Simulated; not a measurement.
Entries from a set of simulations; values are calculated unless marked as measured.

**Surface bands of Zn(0001), 11 layers**

The cell holds 11 atoms: 11 Zn. Cell: a = 2.660 Å, b = 2.660 Å, c = 42.685 Å, α = 90.0°, β = 90.0°, γ = 60.0°. Vacuum lies along c.

```xyz
11
Lattice="2.6600 0.0000 0.0000 1.3300 2.3036 0.0000 0.0000 0.0000 42.6848" Properties=species:S:1:pos:R:3
Zn    0.0000    0.0000    8.9166
Zn    2.6600    1.5358   11.4146
Zn    0.0000    0.0000   13.8883
Zn    2.6600    1.5358   16.4054
Zn    0.0000    0.0000   18.8739
Zn    2.6600    1.5358   21.3424
Zn    0.0000    0.0000   23.8109
Zn    2.6600    1.5358   26.2794
Zn    0.0000    0.0000   28.7965
Zn    2.6600    1.5358   31.2702
Zn    0.0000    0.0000   33.7682
```

```
method                                              : plane-wave DFT, PBE, built-in PAW (and 2 further levels or steps)
program                                             : unnamed code
settings of one run                                 : cutoff 420 eV, 18×18×1 k-mesh, Fermi-Dirac occupations, smearing width 0.05 eV, surface Zn(0001), 11 layers, PAW set soft 2
cost                                                : 5 runs, 27 min in all on 4 threads of Arm Neoverse V1, shared host (the runs of this entry)
notes                                               : The program’s warnings: xc potential rough in thin density. The in-plane lattice is held at a typed value, so part of the relaxation answers the strain against the functional’s own lattice constant. Image-potential states are missing at this level, since the potential falls off too fast in the vacuum.
work function                                       : 4.09 eV
largest split over 2k that stays linear in k        : 0 eV Å
surface-weighted level nearest the Fermi level at K : 0.67 eV
surface-weighted level nearest the Fermi level at M : -1.42 eV
```

5 levels at the symmetry points, from 3 eV under the Fermi level to 2.0 eV over it, pass the bound for weight on the outer layers; the nearest lies at +0.67 eV at K. Levels are listed where the outer two layers of both faces together hold 0.3 more of the projected weight than an even spread would give them (0.9 at most); these levels are without spin-orbit coupling; free-electron-like surface states are only partly caught by such projections, and levels that are merely confined by the slab can pass too.

[Logs are printed without paths, hosts, clocks, repeated set-up lines and the standing remarks that a program may print on its own settings, such as how far it seeks lower states.]

[Hosts, paths, dates, database ids (printed as entryN), source tags and the programs' standing remarks are cut or masked in the printed files.]

[Maps of the electrostatic potential energy from the program leave out the sawtooth potential of an applied field or a dipole correction, so their vacuum need not be flat; planar profiles and work functions include it.]
